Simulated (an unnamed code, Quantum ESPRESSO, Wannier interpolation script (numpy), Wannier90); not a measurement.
# Do two codes agree on the Hall response of 1T MoFCl monolayer?, part 2 of 3

The same cell of 1T MoFCl monolayer goes through two programs. Which numbers are robust?

unnamed code, and Quantum ESPRESSO with Wannier90; PBE with U = 2 eV on Mo, plane waves, spinors with spin–orbit coupling; Wannier interpolation.

So far. Step 5 (Topological invariants): All planes carry Chern number 0, so the filled bands give no quantised Hall current. Step 6 (Overlaps and projections): The run wrote the overlaps, projections and energies for the next step.

### 7. Interpolation on dense meshes

Level of this step: Wannier interpolation of PBE+U plane-wave DFT on spinors with spin-orbit coupling, norm-conserving fully relativistic potentials; rigid bands, intrinsic parts; majority spin along the axis (Wannier interpolation script (numpy)).

Now the model is summed over the zone. Several meshes show the convergence; the finer ones use the symmetry of the state to skip equivalent points.

A script picks the subspace from the projections, lowers the spread by a short descent, and takes spin and orbital operators from the orthonormalised projections. Pairs of states closer than 0.02 eV are damped in the spin and orbital sums (the key broadening serves the optics alone). Meshes are rounded to multiples of the Wannier mesh, and the results are averaged over the point group, which imposes its zeros and equalities. The tops of the windows are set anew from the energies on the Wannier mesh. The cell holds 15.6 Å along the normal, vacuum included. Logs give S/cm of that cell; tables and results give the sheet's conductance, and components with a current or field along the normal have no meaning. The axis is that of the majority spin, which the programs print as a positive magnetization.

Input file berry.in:

```
seed = w
model = projections
fermi_energy = 1.05143
temperature = 300
threads = 4
moments = -0.000 0.000 1.407  -0.000 0.000 0.164  -0.000 -0.000 0.075
meshes = 55 55 1  120 120 1  180 180 1
reduce_mesh = true
outer_window = -24.54 11.98
frozen_window = -24.54 2.86
subspace_iterations = 15
spread_steps = 150
start = atomic
broadening = 0.1
plane = -0.5 -0.5 -0.0  1 0 0  0 1 0
plane_points = 61
tight_binding_limit = true
bands_file = bands.tsv
path = 0 0 0  0.5 0 0  0.33333333 0.33333333 -0  0 0 0
check_window = 1.72
```

On the command line:

```bash
$ python berry.py berry.in
```

The program printed:

```text
Wannier interpolation of Berry-phase quantities

 bands 60, functions 28, k-points 25 (5 5 1), neighbours 8
 states in the outer window: 46 to 51; frozen: 24 to 26
 subspace: Omega_I = 26.9525 A^2 after 15 iterations; least singular value of the projections 3.36e-01; spread descent 150 steps; share on the trial orbitals 0.9867
 total spread 30.6040 A^2
   n      centre (A)                     spread (A^2)
   1    0.0000   -0.0012    8.6712     2.7419
   2    0.0000   -0.0020    8.4334     3.2633
   3    0.0000   -0.0298    7.8667     1.3117
   4    0.0000   -0.0417    7.8407     1.6102
   5    0.0000    0.0367    7.8895     1.2420
   6    0.0000    0.0316    7.8926     1.2259
[...]
sums are averaged over 6 operations of the point group (3 with time reversal)

 bands on the path within 1.72 eV of the Fermi level: miss against the run's own, r.m.s. 18.5 meV, largest 131 meV (558 levels)
 model ready after 4 s

 anomalous Hall conductivity at the Fermi level (S/cm)
   mesh            T = 0: yz          zx          xy    |  T: yz          zx          xy       seconds   points summed
   55   55    1          0.0         0.0         0.0  |         0.0         0.0        -1.7       1.3      3025
  120  120    1          0.0         0.0         0.2  |         0.0         0.0        -1.4       1.2      2725
  180  180    1          0.0         0.0         0.2  |         0.0         0.0        -1.4       2.3      5875
 mesh 55 55 1: spin Hall z:xy x:yz y:zx       1.9      -2.9      -1.5; orbital      32.8     -72.6    -135.2; Nernst   0.000   0.000  -0.041
 mesh 120 120 1: spin Hall z:xy x:yz y:zx       2.0      -2.9      -1.5; orbital      33.0     -72.6    -135.3; Nernst   0.000   0.000  -0.041
 mesh 180 180 1: spin Hall z:xy x:yz y:zx       2.0      -2.9      -1.5; orbital      33.0     -72.6    -135.3; Nernst   0.000   0.000  -0.042
 without the off-diagonal position elements, mesh 120 120 1, at T:         0.0         0.0        -1.3
 largest part removed by the averaging on the shifted mesh 55 55 1 (noise of model and mesh): ahc 0, shc 0, ohc 1

 at the Fermi level, T = 300 K: states below 19.999, density of states 0.029 /eV a cell
 anomalous Nernst conductivity yz zx xy (A/(m K)):     0.000     0.000    -0.042
 plasma energies xx yy zz (eV):    0.135    0.135    0.000
 spin moment of the model (muB):    0.000    0.000    2.004
 orbital moment about the atoms (muB):   0.0000   0.0000   0.4470
 spin Hall conductivity ((hbar/e) S/cm); rows current, columns field
   x         5.7        0.0        0.0
             0.0       -5.7       -2.9
             0.0        1.5        0.0
   y         0.0       -5.7        2.9
            -5.7        0.0        0.0
            -1.5        0.0        0.0
   z         0.0        2.0        0.0
            -2.0        0.0        0.0
             0.0        0.0        0.0
 orbital (atom-centred) Hall conductivity ((hbar/e) S/cm); rows current, columns field
   x         4.6        0.0        0.0
             0.0       -4.6      -72.6
             0.0      135.3        0.0
   y         0.0       -4.6       72.6
            -4.6        0.0        0.0
          -135.3        0.0        0.0
   z         0.0       33.0        0.0
           -33.0        0.0        0.0
             0.0        0.0        0.0
[...]
curvature map on 61 x 61 points: largest |Omega| x y z (A^2)        0.4        0.4       16.9

 done after 11 s
```

The job ended after 12 s (4 threads of Arm Neoverse V1, shared host; peak memory 0.14 GiB).

The model follows the run's bands within 1.72 eV of the Fermi energy to 19 meV r.m.s. and 131 meV at worst, inside the 50 and 400 meV that were set as limits.

On the meshes from coarse to fine the Hall conductance at 300 K reads -0.007, -0.006 and -0.006 e²/h. The value is small.

On the meshes from coarse to fine the spin Hall component z:xy at 300 K reads 0.008, 0.008 and 0.008 (hbar/e) e²/h. The value is small.

T = 300 K, mesh [180, 180, 1]. Anomalous Hall conductivity, xy against shift of the Fermi energy, zero at the neutral filling:

shift of the Fermi energy (eV), anomalous Hall conductivity, xy (e²/h) and a bar from the least value:
```
    -1.50      0.355 ######################
    -1.40      0.149 ##################
    -1.30     -0.021 ################
    -1.20     -0.017 ################
    -1.10     -0.018 ################
    -1.00     -0.028 ################
    -0.90     -0.100 ##############
    -0.80     -0.133 ##############
    -0.65     -0.125 ##############
    -0.55     -0.122 ##############
    -0.45     -0.119 ##############
    -0.35     -0.112 ##############
    -0.25     -0.098 ##############
    -0.15     -0.071 ###############
    -0.05     -0.024 ################
     0.00     -0.006 ################
     0.05      0.000 ################
     0.15      0.000 ################
     0.25     -0.048 ###############
     0.35     -0.263 ############
     0.45     -0.450 #########
     0.55     -0.496 ########
     0.65     -0.458 #########
     0.80     -0.992 
     0.90      0.434 #######################
     1.00      0.663 ###########################
     1.10      0.746 ############################
     1.20      0.779 #############################
     1.30      0.864 ##############################
     1.40      0.791 #############################
     1.50      0.199 ###################
```

T = 300 K, mesh [180, 180, 1]. The spin Hall conductivity, z:xy by shift of the Fermi energy, zero at the neutral filling:

| shift of the Fermi energy (eV) | spin Hall conductivity, z:xy ((hbar/e) e²/h) |
| --- | --- |
| -1.50 | -0.173 |
| -1.35 | -0.008 |
| -1.20 | -0.015 |
| -1.05 | -0.016 |
| -0.95 | -0.033 |
| -0.80 | -0.064 |
| -0.65 | -0.058 |
| -0.50 | -0.054 |
| -0.35 | -0.048 |
| -0.20 | -0.034 |
| -0.05 | -0.001 |
| 0.00 | 0.008 |
| 0.05 | 0.011 |
| 0.20 | 0.005 |
| 0.35 | -0.125 |
| 0.50 | -0.239 |
| 0.65 | -0.21 |
| 0.80 | -0.365 |
| 0.95 | 0.158 |
| 1.05 | 0.168 |
| 1.20 | 0.418 |
| 1.35 | 0.54 |
| 1.50 | 0.816 |

### 8. Self-consistent run, Quantum ESPRESSO

The second program starts from the same cell and the same pattern of moments (typed as fractions of the valence charge, somewhat larger).

Starting order: parallel moments, majority spin along (0.00, 0.00, 1.00).

Input file scf.in:

```
&control
  calculation = 'scf', prefix = 'w', outdir = './tmp', pseudo_dir = './pseudo'
/
&system
  ibrav = 0, nat = 3, ntyp = 3
  ecutwfc = 71
  occupations = 'smearing', smearing = 'fd', degauss = 0.003675
  nbnd = 39
  noncolin = .true., lspinorb = .true.
  starting_magnetization(1) = 0.214, angle1(1) = 0.0000, angle2(1) = 0.0000
/
&electrons
  conv_thr = 1e-09, mixing_beta = 0.4, mixing_mode = 'plain', electron_maxstep = 100
/
CELL_PARAMETERS angstrom
 3.38539182 0.00000000 0.00000000
 -1.69269591 2.93183532 -0.00000000
 0.00000000 -0.00000000 15.62000000
ATOMIC_SPECIES
 Mo 1.0 Mo.upf
 F 1.0 F.upf
 Cl 1.0 Cl.upf
ATOMIC_POSITIONS crystal
 Mo 0.00000000 -0.00000000 0.50801408
 F 0.33333333 0.66666667 0.58073802
 Cl 0.66666667 0.33333333 0.41124790
K_POINTS automatic
 7 7 1 0 0 0
HUBBARD ortho-atomic
 U Mo-4d 2.0
```

On the command line:

```bash
$ OMP_NUM_THREADS=1 mpirun -n 4 pw.x -nk 4 -in scf.in > scf.out
```

The program printed:

```text
[excerpt: banner, timings and solver notes left out]
Program PWSCF v.7.5 starts
     bravais-lattice index     =            0
     lattice parameter (alat)  =       6.3975  a.u.
     unit-cell volume          =    1046.2275 (a.u.)^3
     number of atoms/cell      =            3
     number of atomic types    =            3
     number of electrons       =        28.00
     number of Kohn-Sham states=           39
[...]
Note: The following floating-point exceptions are signalling: IEEE_UNDERFLOW_FLAG
Note: The following floating-point exceptions are signalling: IEEE_UNDERFLOW_FLAG
Note: The following floating-point exceptions are signalling: IEEE_UNDERFLOW_FLAG
Note: The following floating-point exceptions are signalling: IEEE_UNDERFLOW_FLAG
Note: The following floating-point exceptions are signalling: IEEE_UNDERFLOW_FLAG
Note: The following floating-point exceptions are signalling: IEEE_UNDERFLOW_FLAG
[key lines of the parts left out:]
total magnetization       =    -0.00    -0.00     2.00 Bohr mag/cell
!    total energy              =    -222.53918416 Ry
the Fermi energy is     1.0336 ev
convergence has been achieved in  21 iterations
```

Numbers from this step:

```
Fermi energy           : 1.034 eV
magnetization          : 0, 0, 2 μB
absolute magnetization : 2.03 μB
```

The run ends ferromagnetic, in the typed pattern.

### 9. Non-self-consistent run

This interface needs every point of a uniform mesh, without symmetry, and many empty states for the outer window.

Input file nscf.in:

```
&control
  calculation = 'nscf', prefix = 'w', outdir = './tmp', pseudo_dir = './pseudo', verbosity = 'low'
/
&system
  ibrav = 0, nat = 3, ntyp = 3
  ecutwfc = 71
  occupations = 'smearing', smearing = 'fd', degauss = 0.003675
  nbnd = 102
  noncolin = .true., lspinorb = .true.
  starting_magnetization(1) = 0.214, angle1(1) = 0.0000, angle2(1) = 0.0000
  nosym = .true., noinv = .true.
/
&electrons
  conv_thr = 1e-09, mixing_beta = 0.4, mixing_mode = 'plain', electron_maxstep = 100, diago_full_acc = .true.
/
CELL_PARAMETERS angstrom
 3.38539182 0.00000000 0.00000000
 -1.69269591 2.93183532 -0.00000000
 0.00000000 -0.00000000 15.62000000
ATOMIC_SPECIES
 Mo 1.0 Mo.upf
 F 1.0 F.upf
 Cl 1.0 Cl.upf
ATOMIC_POSITIONS crystal
 Mo 0.00000000 -0.00000000 0.50801408
 F 0.33333333 0.66666667 0.58073802
 Cl 0.66666667 0.33333333 0.41124790
K_POINTS crystal
25
 0.0000000000 0.0000000000 0.0000000000 0.04000000
 0.0000000000 0.2000000000 0.0000000000 0.04000000
 0.0000000000 0.4000000000 0.0000000000 0.04000000
 ... (the rest of the uniform mesh)
HUBBARD ortho-atomic
 U Mo-4d 2.0
```

On the command line:

```bash
$ OMP_NUM_THREADS=1 mpirun -n 4 pw.x -nk 4 -in nscf.in > nscf.out
```

The program printed:

```text
[excerpt: banner, timings and solver notes left out]
[banner, memory and clock lines left out]
     bravais-lattice index     =            0
     lattice parameter (alat)  =       6.3975  a.u.
     unit-cell volume          =    1046.2275 (a.u.)^3
     number of atoms/cell      =            3
     number of atomic types    =            3
     number of electrons       =        28.00
     number of Kohn-Sham states=          102
     kinetic-energy cutoff     =      71.0000  Ry
     charge density cutoff     =     284.0000  Ry
[...]
13.7913  13.8814  14.3235  14.4276  14.6962  14.7522  15.2667  15.4457
    15.8716  15.9998  16.3044  16.3907  16.8288  16.8767  16.9406  17.0030
    17.5589  17.7609  18.4029  18.6268  18.8283  19.0195  19.2675  19.4693
    19.6961  19.9382  20.1947  20.3219  20.4118  20.7189  21.8130  21.9813
    22.1199  22.3061  22.3764  22.6009  22.6322  22.8359
     the Fermi energy is     0.9058 ev
     (compare with:     1.0336 eV, computed in scf)
     XML data file, pseudopotentials, collected wavefunctions
     Hubbard U routines
     Hubbard U routines
```

### 10. Overlaps, projections and spin matrices

Overlaps between neighbouring points give spreads and the position operator; the spin matrices serve the spin current.

Input file pw2wan.in:

```
&inputpp
  outdir = './tmp', prefix = 'w', seedname = 'w'
  write_mmn = .true., write_amn = .true., write_spn = .true., spn_formatted = .true.
/
```

On the command line:

```bash
$ OMP_NUM_THREADS=1 mpirun -n 4 pw2wannier90.x -in pw2wan.in > pw2wannier90.out
```

The program printed:

```text
[excerpt: banner, timings and solver notes left out]
[banner, memory and clock lines left out]
     Reading nscf_save data
     ./tmp/w.save/
     IMPORTANT: XC functional enforced from input :
     Exchange-correlation= PBE
                           (   1   4   3   4   0   0   0)
     Any further DFT definition will be discarded
     Please, verify this is what you really want
     Reading collected, re-writing distributed wavefunctions
      Spin CASE ( non-collinear )
  Wannier mode is: standalone
  -----------------
  *** Reading nnkp
  -----------------
[...]
0.000000    0.000000    2.343928  2  1  1    1.000000
[... cut ...]
  *** Compute  A projections
  Number of local k points =       25
  AMN calculated
  ---------------
  *** Compute  M
  ---------------
  Number of local k points =       25
  MMN calculated
  ------------------
  *** Compute  Spin
  ------------------
  Number of local k points =       25
  SPIN calculated
  *** Orbital terms are not computed
  *** SHC terms are not computed
  ----------------
  *** Write bands
  ----------------
  *** Plot info is not printed
  *** Parity info is not printed
  ------------
  *** Stop pp
  ------------
     Internal routines:
     Internal routines:
```

### 11. Wannier90

The subspace is chosen for smoothness across the zone with the frozen states kept; with no localisation steps the functions are the projections of the trial orbitals on that subspace.

Input file w.win:

```
num_wann = 28
num_bands = 94
exclude_bands = 1-8
dis_win_max = 21.77
dis_froz_max = 2.87
dis_num_iter = 100
dis_conv_tol = 1e-7
dis_mix_ratio = 0.8
num_iter = 0
conv_tol = 1e-6
conv_window = 4
num_print_cycles = 50
guiding_centres = true
spinors = true
spn_formatted = true
write_u_matrices = true
begin projections
f=0.000000,-0.000000,0.508014:s;d
f=0.333333,0.666667,0.580738:s;p
f=0.666667,0.333333,0.411248:s;p
end projections
begin unit_cell_cart
ang
 3.38539182 0.00000000 0.00000000
 -1.69269591 2.93183532 -0.00000000
 0.00000000 -0.00000000 15.62000000
end unit_cell_cart
begin atoms_frac
Mo 0.00000000 -0.00000000 0.50801408
F 0.33333333 0.66666667 0.58073802
Cl 0.66666667 0.33333333 0.41124790
end atoms_frac
mp_grid = 5 5 1
begin kpoints
 0.0000000000 0.0000000000 0.0000000000
 0.0000000000 0.2000000000 0.0000000000
 0.0000000000 0.4000000000 0.0000000000
 ... (the rest of the uniform mesh)
end kpoints
```

On the command line:

```bash
$ OMP_NUM_THREADS=1 mpirun -n 4 wannier90.x w > wannier90.out
```

The program printed:

```text
[excerpt: banners, tables of k-points and intermediate centres left out]
                                    SYSTEM
                                    ------
                              Lattice Vectors (Ang)
                    a_1     3.385392   0.000000   0.000000
                    a_2    -1.692696   2.931835  -0.000000
                    a_3     0.000000  -0.000000  15.620000
                   Unit Cell Volume:     155.03492  (Ang^3)
                        Reciprocal-Space Vectors (Ang^-1)
                    b_1     1.855970   1.071545   0.000000
[...]
 All done: wannier90 exiting
```

Wannier90's subspace iteration was stopped at its cap, which is common practice; the check of the interpolation is the first test of the model.

This step gave:

| Quantity | Value |
| --- | --- |
| gauge-invariant spread | 24.15 Å² |
| diagonal spread | 0.03705 Å² |
| off-diagonal spread | 7.819 Å² |
| total spread | 32.00 Å² |

Interpolated by postw90 (geninterp) along a path through the zone, the model misses the run's bands near the Fermi energy by 22 meV r.m.s. (177 meV at most).

(Continued in part 3 of 3.)

[Logs and program files are shortened in this print: banners, set-up blocks, solver, clock and traceback lines can be left out without a mark of their own.]

[Logs are printed without paths, hosts, clocks, repeated set-up lines and the standing remarks that a program may print on its own settings, such as how far it seeks lower states.]

[Hosts, paths, dates, database ids (printed as entryN), source tags and the programs' standing remarks are cut or masked in the printed files.]

[Where a cell is said to come from a database of computed structures, the database is the Materials Project.]

[Lattice constants of own cells that a recipe calls measured were typed without a cited source.]
